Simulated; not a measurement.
## Metal on semiconductor: SiC/ZrB2

Aim: where the metal's Fermi level sits in the semiconductor's gap in SiC/ZrB2, and what the stack passes. The semiconductor is SiC zinc blende(111), undoped, with its far face capped by hydrogen, and the metal is ZrB2 AlB2(0001), with SiC wurtzite(0001) between them (whole bilayers). After relaxation the nearest pair at the metal is Zr–Si at 2.85 Å, at a slant. The common net has a side of 3.097 Å, which strains the semiconductor by +0.0 %, the layer between by +0.2 % and the metal by -2.6 %, against typed lattice constants near PBE's. The first steps treat the bulk crystals alone.

Calculated with an electronic-structure code; PBE DFT, plane waves, PAW files, in the first sound run; inputs show where later runs differ.

### Step 1. Starting point

Symmetry: F-43m, No. 216, cubic system. Conventional cell: a = 4.380 Å, b = 4.380 Å, c = 4.380 Å, α = 90.00°, β = 90.00°, γ = 90.00°. Nearest to Si lie 4 C at 1.90 Å. C has 4 Si at 1.90 Å nearest. Farther neighbours are not listed.

### Step 2. The strained electrode, 6 atoms, electrode SiC zinc blende(111)

The electrode is held to the junction's net and relaxed along the normal; its spacing is used for the ideal lead layers.

Input file input.yaml:

```yaml
crystal:
  lattice:
    - [3.097, 0.0, 0.0]
    - [-1.5485, 2.6820806755, 0.0]
    - [0.0, 0.0, 7.5866014998]
  atoms:
    - { symbol: Si, position: [0.0, 0.0, 0.0] }
    - { symbol: C, position: [0.0, 0.0, 0.25] }
    - { symbol: Si, position: [0.3333333333, 0.6666666667, 0.3333333333] }
    - { symbol: C, position: [0.3333333333, 0.6666666667, 0.5833333333] }
    - { symbol: Si, position: [0.6666666667, 0.3333333333, 0.6666666667] }
    - { symbol: C, position: [0.6666666667, 0.3333333333, 0.9166666667] }
kpoints:
  mp_grid: { grid: [12, 12, 4] }
scf:
  occupations: { method: fermi_dirac, width: 0.1 }
  max_iter: 150
hamiltonian:
  xc: pbe
relax:
  f_tol: 0.01
  max_steps: 40
  cell: { fix: [a, b, angles] }
```

The run is started by

```sh
dft run input.yaml --threads 4 --pin off --max-ram 10240MiB --backend cpu --events-out ev --progress --plain --runs-dir out
```

Numbers of over 12 decimals in the logs are rounded to 6 here.

Output:

```text
Engine: dft, aarch64-unknown-linux-gnu
Pseudopotentials: kind: paw
Pseudopotential: Si, paw, valence charge 4, recommended cutoff 420 eV (normal), Si.paw
Pseudopotential: C, paw, valence charge 4, recommended cutoff 420 eV (normal), C.paw
Functional definition: PBE
  parameter kappa = 0.804
  parameter beta = 0.066725
  exchange = pbe_x(kappa = kappa, mu = beta*pi^2/3)
  correlation = pbe_c(beta = beta)
Crystal: 6 atoms, lattice volume = 63.017 Å³
Basis set: ecut = 420 eV, 1225 PW (Γ), exchange–correlation on 48×48×108 points (8 copies of the dense FFT grid, shifted against one another)
Bands: 18, of which v1, the nominal top of the filled ones, is band 12 counted from 1 (11 counted from 0)
Symmetry: 18 space group operations
Space group: R3m (ITA 160), of the structure as read, at distance tolerance 4.0e-5 Å
k-points: 69 of 576 (time reversal used)
Non-local potential: Si, projectors of the file, l = 0: 2, l = 1: 2, l = 2: 2
Non-local potential: C, projectors of the file, l = 0: 2, l = 1: 2, l = 2: 1
PAW form: soft (Blöchl's): semilocal exchange-correlation on the pseudo side does not see the compensation charge
PAW one-centre angular grid: Si, 110 points (default); XC on 64 Gauss nodes
PAW one-centre angular grid: C, 110 points (default); XC on 64 Gauss nodes
Initial density: superposition of atomic densities (neutral atoms: chi_scale 0, normalization atom), corrected by the library's trained network
Initial wavefunctions: pseudopotential atomic-orbital guess
Functional: x = pbe(κ = 0.804, μ = 0.219515), c = pbe(β = 0.066725)
SCF iter   1: F=—  HF=-2661.480583 eV  |F-HF|=—  |Δ(HF+E_count)|=         —  Δρ=2.38e-3  dr2=3.80e-3  ethr=1.77e-3  ⟨swp⟩=5.7  Hψ=7146  notcnv=0
preconditioner: auto → none  [insulator: Δε(μ)=1.348 eV  Ē_g=11.854 eV  σ=0.100 eV  W_gap=1.00  n_scr=4 (ndim 8)  ℏωp=22.9 eV  f_vac=0.000  D(μ)=0.00/eV (n_scr^D=0)  ε∞_Penn≈4.7]
SCF iter   2: F=—  HF=-2661.480514 eV  |F-HF|=—  |Δ(HF+E_count)|=   6.86e-5  Δρ=5.54e-4  dr2=5.85e-5  ethr=1.58e-5  ⟨swp⟩=2.3  Hψ=2590  notcnv=0
SCF iter   3: F=—  HF=-2661.480679 eV  |F-HF|=—  |Δ(HF+E_count)|=   1.65e-4  Δρ=2.58e-4  dr2=1.20e-5  ethr=2.44e-7  ⟨swp⟩=2.8  Hψ=1980  notcnv=0
iter 4 did not close the SCF: its close was put off for the readings that it lacked (scf_convergence_deferred on its scf_iter line)
SCF iter   4: F=-2661.480725 eV  HF=-2661.480725 eV  |F-HF|=1.88e-7  |Δ(HF+E_count)|=   4.61e-5  Δρ=1.36e-5  dr2=5.17e-8  ethr=5.01e-8  ⟨swp⟩=2.0  Hψ=1946  notcnv=0
iter 5 did not close the SCF: its close was put off for the readings that it lacked (scf_convergence_deferred on its scf_iter line)
SCF iter   5: F=-2661.480725 eV  HF=-2661.480725 eV  |F-HF|=7.41e-10  |Δ(HF+E_count)|=   2.12e-7  Δρ=1.49e-6  dr2=9.24e-10  ethr=2.16e-10  ⟨swp⟩=2.0  Hψ=1968  notcnv=0
SCF iter   6: F=-2661.480725 eV  HF=-2661.480725 eV  |F-HF|=3.09e-11  |Δ(HF+E_count)|=  8.72e-10  Δρ=2.40e-7  dr2=2.16e-11  ethr=3.85e-12  ⟨swp⟩=1.4  Hψ=3467  notcnv=0
SCF 1 converged in 6 iterations: F = -2661.480725 eV  dr2 = 2.16e-11
  greatest PAW one-centre occupation: 0.643 electrons in one spin orbital (limit 2), on the C atom at site 5 (counted from 0), in its partial waves of l = 0
relax step   1: F+E_penalty+E_count = -2661.48072521 eV  Δ(F+E_penalty+E_count) = +0.000e0 eV  max|allowed force component| = 6.019e-4 eV/Å  Δτ_max = 0.0000 Å  P = -0.028 GPa  Ω = 63.017 Å³  fix = [a, b, alpha, beta, gamma]  reactions: a -0.015, b -0.015 GPa  (6 SCF iters, dr2 threshold 1.00e-7 eV, accepted)
Crystal: 6 atoms, lattice volume = 63.013 Å³
Initial density: handed on by an earlier stage of this run
Initial wavefunctions: those handed on with the density
iter 1 solved again at ethr=1.37e-9 eV; its pass at ethr=3.10e-3 eV (dr2=3.29e-7 eV) is discarded
SCF iter   1: F=—  HF=-2661.480711 eV  |F-HF|=—  |Δ(HF+E_count)|=         —  Δρ=2.20e-5  dr2=3.34e-7  ethr=1.37e-9  ⟨swp⟩=2.7  Hψ=6870  notcnv=0
preconditioner: auto → none  [insulator: Δε(μ)=1.373 eV  Ē_g=11.864 eV  σ=0.100 eV  W_gap=1.00  n_scr=4 (ndim 8)  ℏωp=22.9 eV  f_vac=0.000  D(μ)=0.00/eV (n_scr^D=0)  ε∞_Penn≈4.7]
SCF iter   2: F=—  HF=-2661.480735 eV  |F-HF|=—  |Δ(HF+E_count)|=   2.39e-5  Δρ=5.92e-6  dr2=1.72e-8  ethr=1.37e-9  ⟨swp⟩=2.0  Hψ=2070  notcnv=0
iter 3 did not close the SCF: its close was put off for the readings that it lacked (scf_convergence_deferred on its scf_iter line)
SCF iter   3: F=-2661.480735 eV  HF=-2661.480735 eV  |F-HF|=8.64e-11  |Δ(HF+E_count)|=   4.45e-9  Δρ=1.91e-6  dr2=1.30e-9  ethr=7.19e-11  ⟨swp⟩=2.1  Hψ=2054  notcnv=0
iter 4 did not close the SCF: its close was put off for the readings that it lacked (scf_convergence_deferred on its scf_iter line)
SCF iter   4: F=-2661.480735 eV  HF=-2661.480735 eV  |F-HF|=1.64e-11  |Δ(HF+E_count)|=  2.50e-11  Δρ=3.09e-7  dr2=2.37e-11  ethr=5.40e-12  ⟨swp⟩=2.0  Hψ=2072  notcnv=0
iter 5 did not close the SCF: its close was put off for the readings that it lacked (scf_convergence_deferred on its scf_iter line)
SCF iter   5: F=-2661.480735 eV  HF=-2661.480735 eV  |F-HF|=9.09e-13  |Δ(HF+E_count)|=  1.86e-11  Δρ=2.91e-8  dr2=3.26e-13  ethr=1.00e-12  ⟨swp⟩=1.0  Hψ=1242  notcnv=0
iter 6 did not close the SCF: its close was put off for the readings that it lacked (scf_convergence_deferred on its scf_iter line)
SCF iter   6: F=-2661.480735 eV  HF=-2661.480735 eV  |F-HF|=4.55e-13  |Δ(HF+E_count)|=  4.55e-13  Δρ=5.73e-9  dr2=1.10e-14  ethr=1.00e-12  ⟨swp⟩=1.0  Hψ=1242  notcnv=0
SCF iter   7: F=-2661.480735 eV  HF=-2661.480735 eV  |F-HF|=0.00e0  |Δ(HF+E_count)|=  1.36e-12  Δρ=1.24e-9  dr2=7.56e-16  ethr=1.00e-12  ⟨swp⟩=1.0  Hψ=2760  notcnv=0
SCF 2 converged in 7 iterations: F = -2661.480735 eV  dr2 = 7.56e-16
relax step   2: F+E_penalty+E_count = -2661.48073472 eV  Δ(F+E_penalty+E_count) = -9.504e-6 eV  max|allowed force component| = 1.022e-3 eV/Å  Δτ_max = 0.0000 Å  P = -0.011 GPa  Ω = 63.013 Å³  energy of the carried Pulay correction = +8.637e-6 eV  fix = [a, b, alpha, beta, gamma]  reactions: a -0.010, b -0.010 GPa  (7 SCF iters, dr2 threshold 7.10e-9 eV, accepted)
Initial wavefunctions: pseudopotential atomic-orbital guess (no wavefunctions were taken with the density)
iter 1 solved again at ethr=7.88e-8 eV; its pass at ethr=3.10e-3 eV (dr2=1.89e-5 eV) is discarded
SCF iter   1: F=—  HF=-2661.480711 eV  |F-HF|=—  |Δ(HF+E_count)|=         —  Δρ=4.10e-6  dr2=4.73e-9  ethr=7.88e-8  ⟨swp⟩=3.0  Hψ=10492  notcnv=0
eigensolver tolerance schedule: the retry pair's looser diagonalisation over-reported the residual by 3996.91 of it (diagonalisation noise at 0.11 of the residual, at the tolerance the schedule requests for it); recorded, not acted on — ethr = c·dr2/N_el stays at c = 1.0e-1
SCF iter   2: F=—  HF=-2661.480735 eV  |F-HF|=—  |Δ(HF+E_count)|=   2.40e-5  Δρ=2.24e-6  dr2=1.79e-9  ethr=1.97e-11  ⟨swp⟩=3.0  Hψ=2815  notcnv=0
SCF iter   3: F=—  HF=-2661.480735 eV  |F-HF|=—  |Δ(HF+E_count)|=  2.13e-10  Δρ=1.44e-6  dr2=6.54e-10  ethr=7.44e-12  ⟨swp⟩=1.0  Hψ=1242  notcnv=0
SCF iter   4: F=—  HF=-2661.480735 eV  |F-HF|=—  |Δ(HF+E_count)|=  4.27e-11  Δρ=9.20e-7  dr2=2.44e-10  ethr=2.73e-12  ⟨swp⟩=1.0  Hψ=1242  notcnv=0
SCF iter   5: F=—  HF=-2661.480735 eV  |F-HF|=—  |Δ(HF+E_count)|=  1.82e-12  Δρ=7.00e-7  dr2=1.37e-10  ethr=1.02e-12  ⟨swp⟩=1.0  Hψ=1242  notcnv=0
SCF iter   6: F=—  HF=-2661.480735 eV  |F-HF|=—  |Δ(HF+E_count)|=  9.09e-13  Δρ=5.39e-7  dr2=8.16e-11  ethr=1.00e-12  ⟨swp⟩=1.0  Hψ=1242  notcnv=0
iter 7 did not close the SCF: its close was put off for the readings that it lacked (scf_convergence_deferred on its scf_iter line)
SCF iter   7: F=-2661.480735 eV  HF=-2661.480735 eV  |F-HF|=1.82e-12  |Δ(HF+E_count)|=  9.09e-13  Δρ=2.86e-7  dr2=2.31e-11  ethr=1.00e-12  ⟨swp⟩=1.0  Hψ=1242  notcnv=0
iter 8 did not close the SCF: its close was put off for the readings that it lacked (scf_convergence_deferred on its scf_iter line)
SCF iter   8: F=-2661.480735 eV  HF=-2661.480735 eV  |F-HF|=4.55e-13  |Δ(HF+E_count)|=  9.09e-13  Δρ=1.04e-7  dr2=3.04e-12  ethr=1.00e-12  ⟨swp⟩=1.0  Hψ=1242  notcnv=0
iter 9 did not close the SCF: its close was put off for the readings that it lacked (scf_convergence_deferred on its scf_iter line)
SCF iter   9: F=-2661.480735 eV  HF=-2661.480735 eV  |F-HF|=4.55e-13  |Δ(HF+E_count)|=  9.09e-13  Δρ=3.64e-8  dr2=3.63e-13  ethr=1.00e-12  ⟨swp⟩=1.0  Hψ=1242  notcnv=0
iter 10 did not close the SCF: its close was put off for the readings that it lacked (scf_convergence_deferred on its scf_iter line)
SCF iter  10: F=-2661.480735 eV  HF=-2661.480735 eV  |F-HF|=1.36e-12  |Δ(HF+E_count)|=  4.55e-13  Δρ=3.81e-10  dr2=8.67e-17  ethr=1.00e-12  ⟨swp⟩=1.0  Hψ=1242  notcnv=0
SCF iter  11: F=-2661.480735 eV  HF=-2661.480735 eV  |F-HF|=9.09e-13  |Δ(HF+E_count)|=  9.09e-13  Δρ=4.02e-10  dr2=8.26e-17  ethr=1.00e-12  ⟨swp⟩=1.0  Hψ=2766  notcnv=0
SCF 3 converged in 11 iterations: F = -2661.480735 eV  dr2 = 8.26e-17
relax step   3: F+E_penalty+E_count = -2661.48073472 eV  Δ(F+E_penalty+E_count) = +2.274e-12 eV  max|allowed force component| = 1.022e-3 eV/Å  Δτ_max = 0.0000 Å  P = -0.012 GPa  Ω = 63.013 Å³  fix = [a, b, alpha, beta, gamma]  reactions: a -0.011, b -0.011 GPa  stress off target by 1.37e-2 GPa on what of the cell is left free  SCF on the basis re-selected at this cell (its energy is not comparable with the rows above)  (11 SCF iters)
basis re-selected at this cell: Δ(F+E_penalty+E_count) = +2.274e-12 eV, ΔP = -0.000 GPa vs the last step (what re-selecting the basis moved, of the pressure what is left beyond the Pulay correction that the steps carried, after the strain that the cell walked since its last selection, with what the two solves' SCF thresholds leave and, on support functions, any second-order correction that the steps lacked; it is no  [...]
SCF converged after 11 iterations
Free energy (F): -2661.480735 eV
Harris-Foulkes:  -2661.480735 eV  (|F-HF|=9.09e-13)
Internal energy: -2661.480680 eV  (E = F + TS)
E sigma→0 (E₀):  -2661.480708 eV
Entropy (-TS):   -0.000054 eV (-0.009 meV/atom)
Fermi energy:    10.071551 eV
--- Per-component energies (eV) ---
  E_band       = 82.509951
  E_kinetic    = 404.742827
  E_local      = -315.956988  (includes V_loc(G=0)·N_el)
  E_nonlocal   = 154.990211
  E_hartree    = 96.611039
  E_xc         = -315.708293
  E_vxc        = -327.066085  (∫ρ·V_xc dr)
  E_paw        = -1836.062422  (= ΣΔE_a)
  E_vpaw       = -27.422126  (= ΣTr[D̂ρ^β])
  E_aug_tail   = 0.000034  (compensation charges beyond the density's cutoff)
  E_ewald      = -850.097088
  E_smearing   = -0.000054  (= −TS)
  E_closure    = 0.000000  (closes the sum)
  Σ components = -2661.480735   (vs F -2661.480735, Δ=0.00e0)
--- Forces (eV/Å), atoms counted from 1 ---
  atom   1  Si    -0.00000000     0.00000000     0.00102225
  atom   2  C      0.00000000    -0.00000000    -0.00102214
  atom   3  Si    -0.00000000     0.00000000     0.00102225
  atom   4  C      0.00000000    -0.00000000    -0.00102214
  atom   5  Si    -0.00000000     0.00000000     0.00102225
  atom   6  C      0.00000000    -0.00000000    -0.00102214
  max |Σ_I F_I| component: 3.54e-7 eV/Å
--- Stress (GPa, compression-positive) ---
       -0.010601       0.000000      -0.000000
        0.000000      -0.010601      -0.000000
       -0.000000      -0.000000      -0.013740
  P = ⅓ Tr σ = -0.0116 GPa (-0.116 kbar)
--- Relaxed structure (2 steps of the walk, 2 accepted, 1 SCFs on fresh bases) ---
  F+E_penalty+E_count = -2661.48073472 eV   max|allowed force component| = 1.022e-3 eV/Å   (the final SCF, on the basis selected at the relaxed cell)
  cell:  # Å, volume = 63.0125 Å³
    - [3.097000, 0, 0]
    - [-1.548500, 2.682081, 0]
    - [0, 0, 7.586017]
  atoms:
    - { symbol: Si, position: [0, 0, -3.873759538431512e-6] }
    - { symbol: C, position: [0, 0, 0.250004] }
    - { symbol: Si, position: [0.333333, 0.666667, 0.333329] }
    - { symbol: C, position: [0.333333, 0.666667, 0.583337] }
    - { symbol: Si, position: [0.666667, 0.333333, 0.666663] }
    - { symbol: C, position: [0.666667, 0.333333, 0.916671] }
```

The job ended after 10 s (4 threads of Arm Neoverse N1, shared host; peak memory 0.42 GiB; 39 s of CPU time).

Little changed from the start: no atom moved by 0.005 Å and no cell edge by 0.1 %.

Numbers from this step:

```yaml
free_energy: -2661.4807 eV
fermi_energy: 10.07 eV
pressure: -0.01165 GPa
```

### Step 3. The strained electrode, 3 atoms, electrode ZrB2 AlB2(0001)

System of this step: ZrB2. Symmetry: P6/mmm, No. 191, hexagonal system. Conventional cell: a = 3.097 Å, b = 3.097 Å, c = 3.615 Å, α = 90.00°, β = 90.00°, γ = 120.00°. Nearest to Zr lie 12 B at 2.54 Å. B has 3 B at 1.79 Å and 6 Zr at 2.54 Å nearest. Farther neighbours are not listed.

The electrode is held to the junction's net and relaxed along the normal; its spacing is used for the ideal lead layers.

input.yaml, the sections that differ from step 2:

```yaml
crystal:
  lattice:
    - [3.097, 0.0, 0.0]
    - [-1.5485, 2.6820806755, 0.0]
    - [0.0, 0.0, 3.6148600629]
  atoms:
    - { symbol: Zr, position: [0.0, 0.0, 0.0] }
    - { symbol: B, position: [0.3333333333, 0.6666666667, 0.5] }
    - { symbol: B, position: [0.6666666667, 0.3333333333, 0.5] }
kpoints:
  mp_grid: { grid: [12, 12, 9] }
# scf, hamiltonian, relax: as in step 2
```

Output:

```text
[...]
Crystal: 3 atoms, lattice volume = 30.026 Å³
Basis set: ecut = 420 eV, 565 PW (Γ), exchange–correlation on 48×48×50 points (8 copies of the dense FFT grid, shifted against one another)
Bands: 13, of which v1, the nominal top of the filled ones, is band 9 counted from 1 (8 counted from 0)
Symmetry: 24 space group operations
[...]
k-points: 95 of 1296
[...]
SCF iter   1: F=—  HF=-4498.665195 eV  |F-HF|=—  |Δ(HF+E_count)|=         —  Δρ=1.19e-3  dr2=1.95e-4  ethr=1.77e-3  ⟨swp⟩=4.8  Hψ=6043  notcnv=0
[...]
SCF iter   6: F=-4498.665201 eV  HF=-4498.665201 eV  |F-HF|=3.34e-9  |Δ(HF+E_count)|=   8.29e-9  Δρ=4.64e-6  dr2=4.42e-9  ethr=1.91e-10  ⟨swp⟩=1.5  Hψ=3843  notcnv=0
SCF 1 converged in 6 iterations: F = -4498.665201 eV  dr2 = 4.42e-9
[...]
relax step   1: F+E_penalty+E_count = -4498.66520131 eV  Δ(F+E_penalty+E_count) = +0.000e0 eV  max|allowed force component| = 8.635e-17 eV/Å  Δτ_max = 0.0000 Å  P = +7.610 GPa  Ω = 30.026 Å³  fix = [a, b, alpha, beta, gamma]  reactions: a +13.022, b +13.022 GPa  (6 SCF iters, dr2 threshold 1.00e-7 eV, accepted)
Crystal: 3 atoms, lattice volume = 29.646 Å³
Basis set: ecut = 420 eV, 563 PW (Γ), exchange–correlation on 48×48×50 points (8 copies of the dense FFT grid, shifted against one another)
[...]
SCF iter   6: F=-4498.666447 eV  HF=-4498.666447 eV  |F-HF|=4.55e-12  |Δ(HF+E_count)|=  9.09e-12  Δρ=2.34e-7  dr2=1.29e-11  ethr=1.59e-12  ⟨swp⟩=1.0  Hψ=3655  notcnv=0
SCF 2 converged in 6 iterations: F = -4498.666447 eV  dr2 = 1.29e-11
relax step   2: F+E_penalty+E_count = -4498.66644748 eV  Δ(F+E_penalty+E_count) = -1.246e-3 eV  max|allowed force component| = 4.071e-16 eV/Å  Δτ_max = 0.0000 Å  P = +10.800 GPa  Ω = 29.646 Å³  energy of the carried Pulay correction = +5.106e-4 eV  fix = [a, b, alpha, beta, gamma]  reactions: a +14.864, b +14.864 GPa  (6 SCF iters, dr2 threshold 3.00e-7 eV, accepted)
Crystal: 3 atoms, lattice volume = 29.819 Å³
[...]
SCF iter   6: F=-4498.667614 eV  HF=-4498.667614 eV  |F-HF|=9.09e-13  |Δ(HF+E_count)|=  1.36e-11  Δρ=1.09e-7  dr2=3.21e-12  ethr=1.00e-12  ⟨swp⟩=1.0  Hψ=2907  notcnv=0
SCF 3 converged in 6 iterations: F = -4498.667614 eV  dr2 = 3.21e-12
relax step   3: F+E_penalty+E_count = -4498.66761437 eV  Δ(F+E_penalty+E_count) = -1.167e-3 eV  max|allowed force component| = 6.723e-16 eV/Å  Δτ_max = 0.0000 Å  P = +9.321 GPa  Ω = 29.819 Å³  energy of the carried Pulay correction = +2.780e-4 eV  fix = [a, b, alpha, beta, gamma]  reactions: a +14.010, b +14.010 GPa  (6 SCF iters, dr2 threshold 3.00e-7 eV, accepted)
[...]
relax step   4: F+E_penalty+E_count = -4498.66762000 eV  Δ(F+E_penalty+E_count) = -5.626e-6 eV  max|allowed force component| = 2.837e-16 eV/Å  Δτ_max = 0.0000 Å  P = +9.352 GPa  Ω = 29.815 Å³  energy of the carried Pulay correction = +2.829e-4 eV  fix = [a, b, alpha, beta, gamma]  reactions: a +14.028, b +14.028 GPa  (6 SCF iters, dr2 threshold 8.47e-9 eV, accepted)
Basis set: ecut = 420 eV, 563 PW (Γ), exchange–correlation on 48×48×48 points (8 copies of the dense FFT grid, shifted against one another)
[...]
SCF iter   8: F=-4498.667361 eV  HF=-4498.667361 eV  |F-HF|=2.73e-12  |Δ(HF+E_count)|=  1.82e-12  Δρ=2.70e-10  dr2=2.33e-17  ethr=1.00e-12  ⟨swp⟩=2.0  Hψ=3232  notcnv=0
SCF 5 converged in 8 iterations: F = -4498.667361 eV  dr2 = 2.33e-17
relax step   5: F+E_penalty+E_count = -4498.66736117 eV  Δ(F+E_penalty+E_count) = +2.588e-4 eV  max|allowed force component| = 2.529e-16 eV/Å  Δτ_max = 0.0000 Å  P = +9.341 GPa  Ω = 29.815 Å³  fix = [a, b, alpha, beta, gamma]  reactions: a +14.022, b +14.022 GPa  stress off target by 2.06e-2 GPa on what of the cell is left free  SCF on the basis re-selected at this cell (its energy is not comparable with the rows above)  (8 SCF iters)
[...]
SCF converged after 8 iterations
Free energy (F): -4498.667361 eV
[...]
Internal energy: -4498.659411 eV  (E = F + TS)
E sigma→0 (E₀):  -4498.663386 eV
Entropy (-TS):   -0.007950 eV (-2.650 meV/atom)
Fermi energy:    16.317348 eV
[...]
--- Stress (GPa, compression-positive) ---
       14.022337       0.000000      -0.000000
        0.000000      14.022337       0.000000
       -0.000000       0.000000      -0.020563
  P = ⅓ Tr σ = 9.3414 GPa (93.414 kbar)
--- Relaxed structure (4 steps of the walk, 4 accepted, 1 SCFs on fresh bases) ---
[...]
cell:  # Å, volume = 29.8152 Å³
    - [3.097000, 0, 0]
    - [-1.548500, 2.682081, 0]
    - [0, 0, 3.589417]
  atoms:
    - { symbol: Zr, position: [0, 0, 0.0] }
    - { symbol: B, position: [0.333333, 0.666667, 0.500000] }
    - { symbol: B, position: [0.666667, 0.333333, 0.500000] }
```

Elapsed: 5 s, on 4 threads; peak memory 0.35 GiB; 18 s of CPU time.

Relaxation path:

```
step  energy less that of the first step (eV)  largest force component (eV/Å)  pressure (GPa)  volume (Å³)
   1                                   0.0000                          0.0000            7.61        30.03
   2                                  -0.0012                          0.0000           10.80        29.65
   3                                  -0.0024                          0.0000            9.32        29.82
   4                                  -0.0024                          0.0000            9.35        29.82
  5*                                  -0.0022                          0.0000            9.34        29.82
```

Relaxation steps marked * repeat the geometry before them on a plane-wave basis chosen anew for their cell, so energy and pressure can jump there.

The run keeps the 24 symmetry operations that it works with, so distortions that break them were not tested.

```
conventional cell, symmetrised  before  after  change
                         a (Å)   3.097  3.097  -0.0 %
                         b (Å)   3.097  3.097  -0.0 %
                         c (Å)   3.615  3.589  -0.7 %
              volume (Å³/atom)   10.01   9.94  -0.7 %
```

Final coordinates:

```xyz
3
Lattice="3.0970 0.0000 0.0000 -1.5485 2.6821 0.0000 0.0000 0.0000 3.5894" Properties=species:S:1:pos:R:3 pbc="T T T"
Zr    0.0000    0.0000    0.0000
B     0.0000    1.7881    1.7947
B     1.5485    0.8940    1.7947
```

Numbers from this step:

```
free energy  : -4498.6674 eV
Fermi energy : 16.32 eV
pressure     : 9.341 GPa
```

The cell shrank by 0.7 % in volume.

(Part 1 of 4 ends here.)

[Logs are printed without paths, hosts, clocks, repeated set-up lines and the standing remarks that a program may print on its own settings, such as how far it seeks lower states.]

[Hosts, paths, dates, database ids (printed as entryN), source tags and the programs' standing remarks are cut or masked in the printed files.]
